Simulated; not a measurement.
# A low-energy model for K2NiF4 (started from the K2NiF4 type) (I4/mmm): bands, U and J

Aim: U, U′ and J for the Ni eg shell of K2NiF4 (started from the K2NiF4 type) (I4/mmm).

Method: non-magnetic LDA, then constrained RPA, plane waves, PAW.

The structure was built from a prototype and need not be the compound's stable phase.

**1. The starting structure**

Symmetry: I4/mmm, No. 139, tetragonal system. The conventional cell has a = 3.913 Å, b = 3.913 Å, c = 12.478 Å, α = 90.00°, β = 90.00°, γ = 90.00°. Nearest to K lie 9 F at 2.54 to 2.77 Å. Ni has 6 F at 1.91 to 1.96 Å nearest. F has 2 Ni at 1.96 Å and 4 K at 2.65 Å nearest. Nearest to F lie 1 Ni at 1.91 Å and 5 K at 2.54 to 2.77 Å. Farther neighbours and most contacts between anions are not listed.

The structure was relaxed with LDA. The structure type comes from a generator and need not be one that this composition takes. The structure was generated from a model, not taken from a measurement. The runs that relaxed it are not among those shown. The program's search for lower electronic states was switched off, so nothing shows that the state found is the lowest. The default PAW set here is soft_2. Its files were made with PBE.

**2. LDA bands and orbital weights**

This step: DFT, LDA, plane waves, PAW.

input.yaml

```yaml
crystal:
  lattice:
    - [6.2389853, 1.95639416, -1.95639416]
    - [6.2389853, -1.95639416, 1.95639416]
    - [-6.2389853, -1.95639416, -1.95639416]
  atoms:
    - { symbol: K, position: [0.3567234915, 0.3567234915, 0.0] }
    - { symbol: K, position: [0.6432765085, 0.6432765085, 0.0] }
    - { symbol: Ni, position: [0.0, 0.0, 0.0] }
    - { symbol: F, position: [0.0, 0.5, 0.5] }
    - { symbol: F, position: [0.5, 0.0, 0.5] }
    - { symbol: F, position: [0.1532958182, 0.1532958182, 0.0] }
    - { symbol: F, position: [0.8467041818, 0.8467041818, 0.0] }
kpoints:
  mp_grid: { grid: [12, 12, 12] }
  band_path:
    path:
      - [[0.0, 0.0, 0.0], [0.0, 0.0, 0.5], [0.25, 0.25, 0.25], [0.0, 0.5, 0.0], [0.0, 0.0, 0.0], [0.5, 0.5, -0.5], [0.27295684, 0.72704316, -0.27295684]]
      - [[-0.27295684, 0.27295684, 0.27295684], [0.0, 0.0, 0.0]]
      - [[0.0, 0.0, 0.5], [-0.04591368, 0.04591368, 0.5]]
      - [[0.5, 0.5, -0.04591368], [0.5, 0.5, -0.5]]
    npoints: 10
hamiltonian:
  xc: lda
scf:
  occupations: { method: gaussian, width: 0.08 }
  n_extra_bands: 19
  max_iter: 150
  lower_state_search: "off"
output:
  eigenvalues: true
  forces: true
  stress: true
  fatbands: true
  write_density: true
  write_potential: true
  elf: true
  volumetric_format: npy
```

Run with:

```sh
dft run input.yaml --threads 3 --pin off --max-ram 92160MiB --backend cuda --events-out ev --progress --plain --runs-dir out --devices 1 --max-vram 13GiB  # rebuilt from the run's record
```

Numbers of over 12 decimals in the logs are rounded to 6 here.

The log of the run:

```text
basis.fft_grid_basis auto: the FFT boxes are laid along the combinations [[1, -1, 0], [0, 1, 0], [1, 0, 1]] of the cell's own vectors, 5.534, 6.825 and 3.913 Å long. The dense box has 40×48×27 points. Along the cell's own vectors, as sized, it would have 48×48×48, 2.13 times as many. Of the 16 symmetry operations that the crystal satisfies within crystal.symmetry.tolerance (time reversal apart; of a slab, those that  [...]
scf.n_extra_bands = 19 over 32 filled bands (N_el = 64.0): the run solves 51 bands
GPUs: using 1 of 1 available (devices: 1).
Engine: dft, x86_64-unknown-linux-gnu
Pseudopotentials: kind: paw
Pseudopotential: K, paw, valence charge 9, recommended cutoff 420 eV (normal), K.paw
Pseudopotential: Ni, paw, valence charge 18, recommended cutoff 420 eV (normal), Ni.paw
Pseudopotential: F, paw, valence charge 7, recommended cutoff 420 eV (normal), F.paw
Functional definition: SPW92
  exchange = slater_x
  correlation = pw_c
device memory: the entry about to start is reckoned to put 3.5 GiB on a device that reports 44.3 GiB free (of which the cap on the GPU budget leaves the run 13.0 GiB)
GPU FFT provider: cuFFT
GPU libraries: cuBLAS 13.8.2, cuFFT 12.4.0, cuSOLVER 12.3.4
Crystal: 7 atoms, lattice volume = 95.518 Å³
Basis set: ecut = 420 eV, 1897 PW (Γ), FFT grids on a1−a2, a2, a1+a3
Bands: 51, of which v1, the nominal top of the filled ones, is band 32 counted from 1 (31 counted from 0)
Symmetry: 16 space group operations
Space group: I4/mmm (ITA 139), of the structure as read, at distance tolerance 4.6e-5 Å
k-points: 163 of 1728
Non-local potential: K, projectors of the file, l = 0: 3, l = 1: 2, l = 2: 2
Non-local potential: Ni, projectors of the file, l = 0: 3, l = 1: 2, l = 2: 3, l = 3: 1
Non-local potential: F, projectors of the file, l = 0: 2, l = 1: 2, l = 2: 1
PAW form: soft (Blöchl's): semilocal exchange-correlation on the pseudo side does not see the compensation charge
PAW frozen core: K, regenerated for the run's functional, and the local potential with it (the file was generated under x = pbe(κ = 0.804, μ = 0.219515), c = pbe(β = 0.066725))
PAW frozen core: Ni, regenerated for the run's functional, and the local potential with it (the file was generated under x = pbe(κ = 0.804, μ = 0.219515), c = pbe(β = 0.066725))
PAW frozen core: F, regenerated for the run's functional, and the local potential with it (the file was generated under x = pbe(κ = 0.804, μ = 0.219515), c = pbe(β = 0.066725))
PAW one-centre angular grid: K, 110 points (default); XC on 64 Gauss nodes
PAW one-centre angular grid: Ni, 590 points (default); XC on 64 Gauss nodes
PAW one-centre angular grid: F, 110 points (default); XC on 64 Gauss nodes
Initial density: superposition of atomic densities (neutral atoms: chi_scale 0, normalization atom), corrected by the library's trained network
Initial wavefunctions: pseudopotential atomic-orbital guess
GPU buffer pool allocated for 51840 grid points (all kernels)
GPU transforms: local potential and band sums: pruned to the plane-wave sphere, on 40×45×27
Functional: x = slater, c = lda
SCF iter   1: F=—  HF=-11946.030598 eV  |F-HF|=—  |Δ(HF+E_count)|=         —  Δρ=2.13e-2  dr2=2.73e-1  ethr=1.77e-3  ⟨swp⟩=5.8  Hψ=35373  notcnv=0  defer=1082
preconditioner: auto → LDOS  [metal: Δε(μ)=0.001 eV  Ē_g=19.576 eV  σ=0.080 eV  W_gap=0.00  n_scr=32 (ndim 8)  ℏωp=28.4 eV  f_vac=0.126  D(μ)=4.43/eV (n_scr^D=32)  β→1.0]
SCF iter   2: F=—  HF=-11946.063322 eV  |F-HF|=—  |Δ(HF+E_count)|=   3.27e-2  Δρ=2.70e-2  dr2=3.38e-1  ethr=4.27e-4  ⟨swp⟩=2.2  Hψ=16049  notcnv=0  defer=1907
SCF iter   3: F=—  HF=-11945.948210 eV  |F-HF|=—  |Δ(HF+E_count)|=   1.15e-1  Δρ=4.98e-3  dr2=1.28e-2  ethr=4.27e-4  ⟨swp⟩=2.6  Hψ=11530  notcnv=0  defer=1907
SCF iter   4: F=—  HF=-11945.946314 eV  |F-HF|=—  |Δ(HF+E_count)|=   1.90e-3  Δρ=3.39e-3  dr2=6.55e-3  ethr=2.00e-5  ⟨swp⟩=2.1  Hψ=8971  notcnv=0  defer=1907
SCF iter   5: F=—  HF=-11945.945672 eV  |F-HF|=—  |Δ(HF+E_count)|=   6.42e-4  Δρ=2.22e-3  dr2=3.20e-3  ethr=1.02e-5  ⟨swp⟩=1.0  Hψ=6406  notcnv=0  defer=1907
SCF iter   6: F=—  HF=-11945.945126 eV  |F-HF|=—  |Δ(HF+E_count)|=   5.46e-4  Δρ=1.21e-3  dr2=9.86e-4  ethr=4.99e-6  ⟨swp⟩=1.9  Hψ=8742  notcnv=0  defer=1903
SCF iter   7: F=—  HF=-11945.944863 eV  |F-HF|=—  |Δ(HF+E_count)|=   2.62e-4  Δρ=2.82e-4  dr2=3.92e-5  ethr=1.54e-6  ⟨swp⟩=2.0  Hψ=8633  notcnv=0  defer=1886
SCF iter   8: F=—  HF=-11945.945074 eV  |F-HF|=—  |Δ(HF+E_count)|=   2.10e-4  Δρ=9.59e-5  dr2=9.30e-6  ethr=6.13e-8  ⟨swp⟩=2.2  Hψ=10242  notcnv=0  defer=1886
SCF iter   9: F=—  HF=-11945.945072 eV  |F-HF|=—  |Δ(HF+E_count)|=   1.69e-6  Δρ=4.43e-5  dr2=1.30e-6  ethr=1.45e-8  ⟨swp⟩=2.1  Hψ=9535  notcnv=0  defer=1886
SCF iter  10: F=—  HF=-11945.945072 eV  |F-HF|=—  |Δ(HF+E_count)|=   2.78e-7  Δρ=1.73e-5  dr2=2.11e-7  ethr=2.02e-9  ⟨swp⟩=2.0  Hψ=8893  notcnv=0  defer=1886
SCF iter  11: F=-11945.945072 eV  HF=-11945.945072 eV  |F-HF|=1.15e-8  |Δ(HF+E_count)|=   3.96e-8  Δρ=5.05e-6  dr2=1.23e-8  ethr=1.56e-10  ⟨swp⟩=16.6  Hψ=83667  notcnv=0
SCF 1 converged in 11 iterations: F = -11945.945072 eV  dr2 = 1.23e-8
  greatest PAW one-centre occupation: 1.002 electrons in one spin orbital (limit 2), on the Ni atom at site 2 (counted from 0), in its partial waves of l = 1
device memory: the entry about to start is reckoned to put 2.3 GiB on a device that reports 37.7 GiB free (of which the cap on the GPU budget leaves the run 13.0 GiB)
NSCF: frozen V_eff on 94 k-points
SCF converged after 11 iterations
Free energy (F): -11945.945072 eV
Harris-Foulkes:  -11945.945072 eV  (|F-HF|=1.15e-8)
Internal energy: -11945.931265 eV  (E = F + TS)
E sigma→0 (E₀):  -11945.938168 eV
Entropy (-TS):   -0.013807 eV (-1.972 meV/atom)
Fermi energy:    7.175788 eV
--- Per-component energies (eV) ---
  E_band       = -728.867204
  E_kinetic    = 1611.520876
  E_local      = -9341.644981  (includes V_loc(G=0)·N_el)
  E_nonlocal   = 981.606723
  E_hartree    = 3860.478297
  E_xc         = -662.739658
  E_vxc        = -840.722249  (∫ρ·V_xc dr)
  E_paw        = -3802.051982  (= ΣΔE_a)
  E_vpaw       = -860.595789  (= ΣTr[D̂ρ^β])
  E_aug_tail   = 0.008363  (compensation charges beyond the density's cutoff)
  E_ewald      = -4594.511031
  E_core_change = 1.402127  (= ΣΔE_core)
  E_smearing   = -0.013807  (= −TS)
  E_closure    = -0.000000  (closes the sum)
  Σ components = -11945.945072   (vs F -11945.945072, Δ=0.00e0)
--- Forces (eV/Å), atoms counted from 1 ---
  atom   1  K     -0.00282329    -0.00000000    -0.00000000
  atom   2  K      0.00282329     0.00000000     0.00000000
  atom   3  Ni    -0.00000000    -0.00000000     0.00000000
  atom   4  F      0.00000000     0.00000000    -0.00000000
  atom   5  F     -0.00000000     0.00000000     0.00000000
  atom   6  F      0.00401680    -0.00000000    -0.00000000
  atom   7  F     -0.00401680     0.00000000     0.00000000
  max |Σ_I F_I| component: 8.67e-19 eV/Å
--- Stress (GPa, compression-positive) ---
        0.020673      -0.000000      -0.000000
       -0.000000      -0.077461       0.000000
       -0.000000       0.000000      -0.077461
  P = ⅓ Tr σ = -0.0447 GPa (-0.447 kbar)
--- Band table (eV; the first three rows and the last of 163) ---
  k-point 0: bands = [... 28 lower, 5.5525, 5.8831, 5.8831, 6.0379, 6.6354, 9.7948, 12.6257, 13.3324, ... 15 higher]
  k-point 1: bands = [... 28 lower, 5.6432, 5.9070, 5.9086, 6.1887, 6.7285, 10.0452, 12.6754, 13.4110, ... 15 higher]
  k-point 2: bands = [... 28 lower, 5.8556, 5.9760, 5.9813, 6.5854, 6.9463, 10.7038, 12.7819, 13.5392, ... 15 higher]
  k-point 162: bands = [... 28 lower, 5.5529, 5.9244, 5.9244, 6.0378, 6.6449, 10.8726, 11.7884, 12.1003, ... 15 higher]
```

Run time: 29 s. Hardware: 1 × NVIDIA H100 80GB HBM3 (shared by 6 runs) with 3 threads of AMD EPYC 7R13 (Zen 3), shared host; peak memory 1.2 GiB.

Reading the cycles: dr2 is the Hartree energy of the density residual (eV), the measure of convergence; HF is the Harris–Foulkes estimate of the energy, which meets the free energy F at convergence.

Numbers from this step:

```yaml
pressure: -0.04475 GPa
```

Electronic bands along the path, in eV, zero at the Fermi level:

```
     point  band 29  band 30  band 31  band 32  band 33  band 34  band 35  band 36
         Γ    -1.62    -1.29    -1.29    -1.14    -0.54     2.62     5.45     6.16
   halfway    -1.10    -1.09    -1.08    -0.07     0.01     4.39     5.69     6.30
         X    -0.89    -0.86    -0.69     0.39     1.03     5.19     5.68     6.49
   halfway    -0.89    -0.87    -0.69     0.39     1.03     5.25     5.59     6.46
         P    -0.88    -0.88    -0.69     0.39     1.03     5.40     5.40     6.44
   halfway    -1.07    -0.89    -0.85    -0.01     0.64     5.41     5.47     6.80
         N    -1.26    -0.99    -0.91    -0.84     0.56     5.22     5.38     6.89
   halfway    -1.29    -1.27    -1.11    -0.89     0.00     3.72     5.58     6.34
         Γ    -1.62    -1.29    -1.29    -1.14    -0.54     2.62     5.45     6.16
   halfway    -1.62    -1.27    -1.27    -1.14    -0.53     3.02     5.13     5.49
         M    -1.62    -1.25    -1.25    -1.14    -0.53     3.70     4.61     4.92
   halfway    -1.34    -1.25    -1.12    -0.91    -0.05     4.22     5.23     5.44
         S    -1.26    -1.01    -0.91    -0.85     0.54     5.25     5.32     6.79
jump to S0    -1.26    -1.01    -0.91    -0.85     0.54     5.25     5.32     6.79
   halfway    -1.28    -1.25    -1.08    -0.88     0.07     3.81     5.64     6.44
         Γ    -1.62    -1.29    -1.29    -1.14    -0.54     2.62     5.45     6.16
 jump to X    -0.89    -0.86    -0.69     0.39     1.03     5.19     5.68     6.49
   halfway    -0.89    -0.87    -0.69     0.39     1.01     5.19     5.67     6.51
         R    -0.90    -0.87    -0.70     0.38     0.98     5.22     5.62     6.58
 jump to G    -0.90    -0.87    -0.70     0.38     0.98     5.22     5.62     6.58
   halfway    -1.15    -1.13    -1.09    -0.22    -0.01     4.55     5.63     5.85
         M    -1.62    -1.25    -1.25    -1.14    -0.53     3.70     4.61     4.92
```

Of the projections kept (Ni 3d, F 2p), the largest for each band there; the rest of the weight can lie on other orbitals:

```
point     band 29     band 30     band 31     band 32     band 33    band 34    band 35    band 36
    Γ  Ni 3d 0.99  Ni 3d 0.90  Ni 3d 0.90  Ni 3d 0.96  Ni 3d 0.81          -  F 2p 0.01  F 2p 0.02
    X  Ni 3d 0.87  Ni 3d 0.87  Ni 3d 0.88  Ni 3d 0.71  Ni 3d 0.70          -  F 2p 0.01          -
    P  Ni 3d 0.87  Ni 3d 0.87  Ni 3d 0.88  Ni 3d 0.71  Ni 3d 0.70  F 2p 0.01  F 2p 0.01          -
    N  Ni 3d 0.90  Ni 3d 0.89  Ni 3d 0.88  Ni 3d 0.89  Ni 3d 0.71  F 2p 0.06  F 2p 0.04  F 2p 0.11
    Γ  Ni 3d 0.99  Ni 3d 0.90  Ni 3d 0.90  Ni 3d 0.96  Ni 3d 0.81          -  F 2p 0.01  F 2p 0.02
    M  Ni 3d 0.99  Ni 3d 0.89  Ni 3d 0.89  Ni 3d 0.96  Ni 3d 0.80  F 2p 0.07  F 2p 0.06          -
```

Valence density in the ac plane of the conventional cell at fractional y = 0.000, with atoms of K and Ni and F within 0.2 Å of it. It is the smooth field of the valence electrons, not physical close to the nuclei.

Ten steps, logarithmic in the rise over the least value, from '0' (0 e/Å³) to '9' (38 e/Å³), each cell a mean:
```
87412456531258
22100112110112
54210000000134
76310000000256
54200000000134
11000000000001
21100000000011
44310000000234
55420000001345
43210000000134
11001233210001
00002467631000
00001466531000
21100112110012
54310000001244
55420000001345
43210000000133
11000000000001
21100000000011
65310000000145
76310000000246
32100000000123
43211233211124
98422467631269
```
Columns run along a (3.9 Å), rows up along c (12.5 Å), edges of the conventional cell, whose origin can differ from the input's. Atoms in or near the plane, at fractional coordinates: K at (0.00, 0.36), K at (0.00, 0.64), Ni at (0.00, 0.00), F at (0.50, 0.50), F at (0.50, 0.00), F at (0.00, 0.15), F at (0.00, 0.85).

Electrostatic potential energy in the ac plane of the conventional cell at fractional y = 0.000, with atoms of K and Ni and F within 0.2 Å of it. With pseudopotentials it is smooth inside the atoms' cores, unlike the true potential.

Values in eV, 24 rows by 14 columns, each cell a mean:
```
-43 -39 -23  -1   4 -13 -29 -33 -24  -4   5  -9 -32 -42
-11  -5   3   8  10  10   7   6   9  10   9   6   0  -8
-21 -12   4  10  11  11  11  11  11  11  11   9  -2 -17
-40 -33 -10  10  11  11  10  10  10  11  11   5 -21 -37
-20 -11   5  11  11  10  10  10  10  11  11  10  -1 -16
  9   9  10  10  10  10  10  10  10  10  10  10  10   9
 -2   1   5   7   9   9  10  10  10   9   8   6   3  -1
-34 -27 -14   1   7   9  10  10   9   8   5  -5 -20 -31
-43 -39 -25  -4   6   9  10  10  10   8   3 -13 -32 -42
-28 -21  -9   3   8  10  10  11  10   9   6  -2 -14 -25
  2   4   7   9  10   6  -2  -5   2   9   9   8   6   3
  9   9  10  10   5 -19 -35 -38 -31  -8  10  10  10   9
  8   9   9  10   7 -11 -29 -32 -23  -2  10  10   9   8
 -5  -2   3   7   9  10   7   6   9  10   9   6   1  -3
-37 -31 -16   0   7   9  10  11  10   9   5  -6 -23 -34
-43 -39 -24  -4   6   9  10  10   9   8   3 -12 -31 -41
-24 -18  -7   3   7   9  10  10  10   8   6   0 -11 -21
  4   6   7   8   9  10  10  10  10  10   9   8   7   5
  5   8  10  11  10  10  10  10  10  10  11  10   9   6
-32 -23  -2  11  11  10  10  10  10  11  11   8 -11 -28
-39 -31  -8  10  11  11  10  10  10  11  11   6 -18 -36
 -9  -2   7  10  11  11  11  11  11  11  11   9   4  -5
-25 -17  -4   6   9   6  -2  -5   1   8   8   3  -9 -22
-43 -42 -30  -4   2 -21 -36 -39 -32 -11   4 -14 -38 -43
```
Columns run along a (3.9 Å; values clipped at the 3rd and 97th percentile), rows up along c (12.5 Å), edges of the conventional cell, whose origin can differ from the input's. Atoms in or near the plane, at fractional coordinates: K at (0.00, 0.36), K at (0.00, 0.64), Ni at (0.00, 0.00), F at (0.50, 0.50), F at (0.50, 0.00), F at (0.00, 0.15), F at (0.00, 0.85).

[end of part 1 of 2]

[Paths, hosts, dates, memory and timing lines, banners, echoed tables and standing remarks are left out of the program output.]

[Logs are printed without paths, hosts, clocks, repeated set-up lines and the standing remarks that a program may print on its own settings, such as how far it seeks lower states.]

[Runs of the session that timed out or met a known fault of the program may be left out.]

[Hosts, paths, dates, database ids (printed as entryN), source tags and the programs' standing remarks are cut or masked in the printed files.]
